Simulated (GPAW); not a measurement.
# Alpha-Ga2S3 ferroelectric layer monolayer in an electric field, part 3 of 3

Aim: the dipole that a field along the normal induces in alpha-Ga2S3 ferroelectric layer monolayer.

GPAW 26.7.0; GPAW, PAW setups; layer in a repeated cell with vacuum, relaxation of atoms and in-plane cell (the session's first sound run).

So far. Step 8 (Field on): The dipole is now -0.0459 e Å, against -0.094 in the run without a field. Step 9 (In a field): The dipole is now 0.00222 e Å, against -0.094 in the run without a field.

## 10. In a field

run.py

```python
import json
import numpy as np
from ase import Atoms
from gpaw import GPAW, PW
from gpaw.external import ConstantElectricField

slab = Atoms(
    ['S', 'Ga', 'S', 'Ga', 'S'],
    positions=[
        [0.00000, -0.00000, 7.00000],
        [-0.00000, 2.10989, 8.06498],
        [-0.00000, 2.10989, 10.30453],
        [1.82722, 1.05494, 11.83906],
        [-0.00000, 0.00000, 12.98972]],
    cell=[[3.65444, -0.0, 0.0], [-1.82722, 3.16484, 0.0], [0.0, 0.0, 19.9897]],
    pbc=[True, True, False])

slab.calc = GPAW(mode=PW(400), xc='PBE', kpts={'size': (9, 9, 1), 'gamma': True},
                 occupations={'name': 'fermi-dirac', 'width': 0.05}, nbands='200%',
                 convergence={'density': 1e-05}, maxiter=200,
                 poissonsolver={'dipolelayer': 'xy'},
                 external=ConstantElectricField(0.3, [0, 0, 1]),
                 symmetry={'tolerance': 1e-3}, txt='slab.txt')
result = {}
energy = slab.get_potential_energy()
fermi = slab.calc.get_fermi_level()
v = slab.calc.get_electrostatic_potential().mean((0, 1)) - fermi
n = slab.calc.get_pseudo_density().mean((0, 1))
L = slab.cell[2, 2]
z = np.arange(len(v)) * L / len(v)
low, high = slab.positions[:, 2].min(), slab.positions[:, 2].max()
below, above = np.interp([low - 4.8, high + 4.8], z, v)
slopes = [np.interp(x, z, np.gradient(v, z)) for x in (low - 4.8, high + 4.8)]
eps = np.array([[slab.calc.get_eigenvalues(k, s) for k in range(len(slab.calc.get_ibz_k_points()))]
                for s in range(slab.calc.get_number_of_spins())]) - fermi
top, bottom = eps[eps < 0].max(), eps[eps > 0].min()
dipole = slab.get_dipole_moment()[2]
print(f'energy {energy:.4f} eV, Fermi level {fermi:.4f} eV, dipole {dipole:.5f} e A')
print(f'potential 4.8 A off the faces, from the Fermi level: lower {below:.4f} eV, upper {above:.4f} eV')
print(f'slope of the potential there: lower {slopes[0]:.5f}, upper {slopes[1]:.5f} eV/A')
print(f'nearest levels on the mesh: {top:.4f} and {bottom:.4f} eV')
print('magnetic moment', round(slab.get_magnetic_moment(), 3))
result.update(energy=energy, fermi=fermi, dipole=dipole, below=below, above=above, slopes=slopes, edges=[top, bottom],
              z=z.tolist(), v=v.tolist(), n=n.tolist(), positions=slab.positions.tolist(),
              forces=slab.get_forces(apply_constraint=False).tolist(), moments=slab.get_magnetic_moments().tolist())
json.dump(result, open('result.json', 'w'))
```

Run with:

```sh
$ OMP_NUM_THREADS=1 OPENBLAS_NUM_THREADS=1 python run.py
```

Wall time 51 s (1 thread of AMD EPYC 7B13 (Zen 3), shared host); peak memory 0.29 GiB.

The electrostatic potential energy of an electron (without an applied field's), less the Fermi level, planar mean by z:

z (Å), electrostatic potential energy of an electron (without an applied field's), less the Fermi level, planar mean (eV) and a bar from the least value:
```
      0.0        5.3 #############################
      0.5        5.7 ##############################
      1.0        5.7 ##############################
      1.5        5.7 ##############################
      2.0        5.7 ##############################
      2.5        5.7 ##############################
      3.0        5.7 ##############################
      3.5        5.7 ##############################
      4.0        5.7 ##############################
      4.5        5.7 ##############################
      5.0        5.6 ##############################
      5.5        5.3 #############################
      6.0        3.8 ###########################
      6.5       -2.6 ##################
      7.0      -14.7 
      7.5       -9.1 ########
      8.0      -10.7 ######
      8.5       -5.0 ##############
      9.0        1.1 #######################
      9.5        1.4 ########################
     10.0       -7.0 ###########
     10.5      -10.4 ######
     11.0       -2.8 #################
     11.5       -7.0 ###########
     12.0       -9.9 #######
     12.5       -8.0 ##########
     13.0      -14.5 
     13.5       -2.7 ##################
     14.0        3.2 ##########################
     14.5        4.6 ############################
     15.0        4.8 #############################
     15.5        4.9 #############################
     16.0        4.9 #############################
     16.5        4.9 #############################
     17.0        4.9 #############################
     17.5        4.9 #############################
     18.0        4.9 #############################
     18.5        4.9 #############################
     19.0        4.9 #############################
     19.5        4.9 #############################
```

The dipole is now 0.0504 e Å, against -0.094 in the run without a field.

## 11. The series

The members are put on one axis.

This step: induced dipole against applied field (GPAW 26.7.0).

Table of dipole along the normal by field:

```
field (V/Å)  dipole along the normal (e·Å)
     -0.200                         -0.190
     -0.100                         -0.142
     -0.050                         -0.118
      0.000                        -0.0943
      0.050                        -0.0699
      0.100                        -0.0459
      0.200                        0.00222
      0.300                         0.0504
```

## 12. A changed run

One more run, with changed settings.

This step: GPAW, PAW setups; slab in vacuum (GPAW 26.7.0).

run.py, as its differences from that of step 10:

```diff
@@ -4,3 +4,2 @@
 from gpaw import GPAW, PW
-from gpaw.external import ConstantElectricField
 
@@ -15,3 +14,3 @@
     cell=[[3.65444, -0.0, 0.0], [-1.82722, 3.16484, 0.0], [0.0, 0.0, 19.9897]],
-    pbc=[True, True, False])
+    pbc=[True, True, True])
 
@@ -19,5 +18,4 @@
                  occupations={'name': 'fermi-dirac', 'width': 0.05}, nbands='200%',
-                 convergence={'density': 1e-05}, maxiter=200,
+                 convergence={'density': 1e-05}, maxiter=75,
                  poissonsolver={'dipolelayer': 'xy'},
-                 external=ConstantElectricField(0.3, [0, 0, 1]),
                  symmetry={'tolerance': 1e-3}, txt='slab.txt')
```

Run time: 1.2 s. Hardware: 1 thread; peak memory 0.13 GiB.

The program refused the input before any cycle.

The fault put into the input: a dipole layer in a cell that repeats along the normal (pbc_z = true).

## 13. Results

```json
{"work function, upper and lower face (Fermi level placed in the gap by the smearing)": "6.029 and 4.558 eV", "ionisation energy from the upper face (highest filled level on the mesh)": "6.89 eV", "electron affinity from the upper face (lowest empty Kohn-Sham level on the mesh)": "5.29 eV", "dipole along the normal": "-0.0943 e Å", "induced dipole per field": "0.481 e Å per V/Å", "out-of-plane polarisability per area, α/(ε0 A)": "7.52 Å"}
```

In words: The field induces 0.481 e Å per V/Å, a polarisable thickness α/(ε0 A) of 7.52 Å beside 5.99 Å between the outermost nuclei. A perfect conductor would give the distance between its two image planes; a dielectric of thickness t gives t(1 - 1/ε). The two faces differ by 1.5 eV, the step that the slab's dipole makes (e p/(ε0 A) gives 1.5 eV), so the dipole layer is needed. The levels nearest the Fermi level on the mesh lie 1.61 eV apart, so the slab is gapped there: the smearing puts the Fermi level inside the gap, and from either face the ionisation energy is the work function plus 0.86 eV. Both are Kohn-Sham levels on the mesh, and semilocal gaps are too small, so the affinity tends to come out too large and the ionisation energy too small. The induced dipole is linear in the field over this range. The relaxation of atoms and cell ran in a fully periodic cell without the dipole layer, so the atoms of this polar layer felt a small spurious field. The layer's cell and atoms come from the relaxation; spin-orbit coupling and temperature are left out.

[Logs are printed without paths, hosts, clocks, repeated set-up lines and the standing remarks that a program may print on its own settings, such as how far it seeks lower states.]

[Hosts, paths, dates, database ids (printed as entryN), source tags and the programs' standing remarks are cut or masked in the printed files.]
